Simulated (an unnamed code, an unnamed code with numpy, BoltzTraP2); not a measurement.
# CuAgBr2 (invented, CuAu-ordered zincblende type): deformation potentials from strained cells, part 2 of 2

What does a small strain do to the gap and valleys of CuAgBr2 (invented, CuAu-ordered zincblende type)? The cell was relaxed beforehand at this level; its volume lies 13.4 % under that of the starting entry.

unnamed code; DFT LDA, scalar-relativistic, plane waves, PAW.

So far. Step 5 (Strained cell: uniform, -0.5 %): The pressure is 0.84 GPa.

### Step 8. Strained cell: along z, +0.5 % (continued)

From the run's Fermi level; bands 1 to 26 are filled. Levels at the listed points:

| k1 | k2 | k3 | band 24 (eV) | band 25 (eV) | band 26 (eV) | band 27 (eV) | band 28 (eV) | band 29 (eV) |
| --- | --- | --- | --- | --- | --- | --- | --- | --- |
| 0 | 0 | 0 | -0.2436 | -0.1418 | -0.1418 | 0.1415 | 3.272 | 4.298 |
| 0 | 0 | 0 | -0.2436 | -0.1418 | -0.1418 | 0.1415 | 3.272 | 4.298 |

### Step 9. Strained cell: along z, -0.5 %

The same strain reversed: the difference of the two runs gives the linear term.

The cell differs from the one that the last finished run ended in (c 6.065 → 6.005 Å).

Contents of input.yaml:

```yaml
crystal:
  lattice:
    - [3.9745258249, 0.0, 0.0]
    - [0.0, 3.9745258249, 0.0]
    - [0.0, 0.0, 6.0050470341]
  atoms:
    - { symbol: Cu, position: [0.0, 0.0, 0.0] }
    - { symbol: Ag, position: [0.5, 0.5, 0.5] }
    - { symbol: Br, position: [0.0, 0.5, 0.2189799588] }
    - { symbol: Br, position: [0.5, 0.0, 0.7810200412] }
kpoints:
  mp_grid: { grid: [8, 8, 6] }
hamiltonian:
  xc: lda
scf:
  occupations: { method: gaussian, width: 0.01 }
  n_extra_bands: 8
output:
  forces: true
  stress: true
  eigenvalues: true
  eigenstates: { kpoints: [[0.0, 0.0, 0.0], [0.0, 0.0, 0.0]] }
  write_potential: true
  volumetric_format: npy
relax:
  adjacent_minimum: "off"
  f_tol: 0.002
  max_steps: 30
```

The run is started by

```sh
$ dft run input.yaml --threads 2 --pin off --max-ram 5120MiB --backend cpu --events-out ev --progress --plain --runs-dir out
```

Numbers of over 12 decimals in the logs are rounded to 6 here.

What it wrote:

```text
[...]
Crystal: 4 atoms, lattice volume = 94.861 Å³
Basis set: ecut = 420 eV, 1853 PW (Γ)
Bands: 34, of which v1, the nominal top of the filled ones, is band 26 counted from 1 (25 counted from 0)
Symmetry: 8 space group operations
[...]
k-points: 60 of 384 (time reversal used)
[...]
k-point 59: bands = [... 22 lower, 5.7214, 5.7223, 6.1035, 6.1696, 12.0581, 12.2556, 12.2556, 12.8548, ... 4 higher]
--- Relaxed structure (2 steps of the walk, 2 accepted, 0 SCFs on fresh bases) ---
  F+E_penalty+E_count = -19402.38004371 eV   max|allowed force component| = 1.382e-3 eV/Å
  atoms:
    - { symbol: Cu, position: [0.0, 0.0, 0.0] }
    - { symbol: Ag, position: [0.5, 0.5, 0.500000] }
    - { symbol: Br, position: [0.0, 0.5, 0.2189799588] }
    - { symbol: Br, position: [0.5, 0.0, 0.781020] }
[key lines of the parts left out:]
SCF converged after 3 iterations
Free energy (F): -19402.380044 eV
Fermi energy:    7.455119 eV
P = ⅓ Tr σ = 0.2938 GPa (2.938 kbar)
```

The job ended after 17 s (2 threads of Arm Neoverse V2, shared host; peak memory 0.43 GiB; 34 s of CPU time).

From the run's Fermi level; bands 1 to 26 are filled. Levels at the listed points:

| k1 | k2 | k3 | band 24 (eV) | band 25 (eV) | band 26 (eV) | band 27 (eV) | band 28 (eV) | band 29 (eV) |
| --- | --- | --- | --- | --- | --- | --- | --- | --- |
| 0 | 0 | 0 | -0.2357 | -0.15 | -0.15 | 0.1498 | 3.243 | 4.26 |
| 0 | 0 | 0 | -0.2357 | -0.15 | -0.15 | 0.1498 | 3.243 | 4.26 |

### Step 10. Deformation potentials

Levels of different cells share no zero. Differences between bands need none; single edges are taken against the potential at the nuclei and a deep semicore band.

This step: DFT LDA, scalar-relativistic, plane waves, PAW (unnamed code with numpy post-processing).

This step gave:

```yaml
modulus_for_uniform_scaling_voigt: 53.9 GPa
conduction_volume_potential: -4.64 eV, from the deepest semicore band
valence_volume_potential: -3.805 eV, from the deepest semicore band
longitudinal_constants: 63.8, 63.8, 68.3 GPa, along x, y and z of the run's Cartesian frame, ions relaxed
effective_acoustic_potentials: 4.71, 3.68 eV, electrons and holes, as the scattering model takes them: the volume part, with a shear part where a uniaxial potential or b and d were obtained; below cubic symmetry the r.m.s. over the strain directions that were run, each counted once
bulk_modulus: 51.5 GPa
volume_deformation_potential_of_the_gap: -0.835 eV, dE_gap/dlnV
pressure_coefficient_of_the_gap: 6.6 meV/GPa
```

Central differences at +-0.005; hydro per unit volume strain; mean over a degenerate set; potential at the nuclei: smooth potential under a Gaussian of 0.2 Å, mean over atoms; neither reference gives absolute potentials. Deformation, by row:

| strain | band | point | kx (Å⁻¹) | ky (Å⁻¹) | kz (Å⁻¹) | dE/d(strain), from the electrostatic potential at the nuclei (eV) | the same from the deepest semicore band (eV) | lowest branch less the mean (eV) | highest branch less the mean (eV) |
| --- | --- | --- | --- | --- | --- | --- | --- | --- | --- |
| hydro | conduction | Γ | 0 | 0 | 0 | -4.333 | -4.64 | - | - |
| hydro | valence | Γ | 0 | 0 | 0 | -3.498 | -3.805 | 0 | 0 |
| xx | conduction | Γ | 0 | 0 | 0 | -4.124 | -4.421 | - | - |
| xx | valence | Γ | 0 | 0 | 0 | -3.681 | -3.978 | -0.022 | 0.022 |
| zz | conduction | Γ | 0 | 0 | 0 | -4.76 | -4.988 | - | - |
| zz | valence | Γ | 0 | 0 | 0 | -3.118 | -3.346 | 0 | 0 |

One per cent more volume, by uniform scaling, moves the gap of 0.29 eV by -8 meV.

### Step 11. Summary of results

```
modulus for uniform scaling (Voigt)     : 53.9 GPa
conduction volume potential             : -4.64 eV, from the deepest semicore band
valence volume potential                : -3.805 eV, from the deepest semicore band
longitudinal constants                  : 63.8, 63.8, 68.3 GPa, along x, y and z of the run's Cartesian frame, ions relaxed
effective acoustic potentials           : 4.71, 3.68 eV, electrons and holes, as the scattering model takes them: the volume part, with a shear part where a uniaxial potential or b and d were obtained; below cubic symmetry the r.m.s. over the strain directions that were run, each counted once
bulk modulus                            : 51.5 GPa
volume deformation potential of the gap : -0.835 eV, dE_gap/dlnV
pressure coefficient of the gap         : 6.6 meV/GPa
```

What this shows: The gap changes by -0.83 eV per unit of uniform volume strain, and by 7 meV per GPa of hydrostatic pressure. Uniform shrinking of the cell opens the gap. Pressure strains the axes unevenly, so the pressure coefficient follows from the strain along each axis and is not the volume potential over the bulk modulus. Differences between bands need no reference. Shifts of a single edge depend on the reference, and neither one used here is absolute. Spin–orbit coupling is left out, which can shift and split bands of the heavier elements. The structure was built on a prototype and is not known to exist; its stability against other structures was not tested. Below cubic symmetry pressure strains the axes unequally, so the pressure coefficient is built from the potentials along the axes and differs from −a/B.

[Launcher and loader lines and one remark on files are left out of these logs.]

[Logs are printed without paths, hosts, clocks, repeated set-up lines and the standing remarks that a program may print on its own settings, such as how far it seeks lower states.]

[Hosts, paths, dates, database ids (printed as entryN), source tags and the programs' standing remarks are cut or masked in the printed files.]
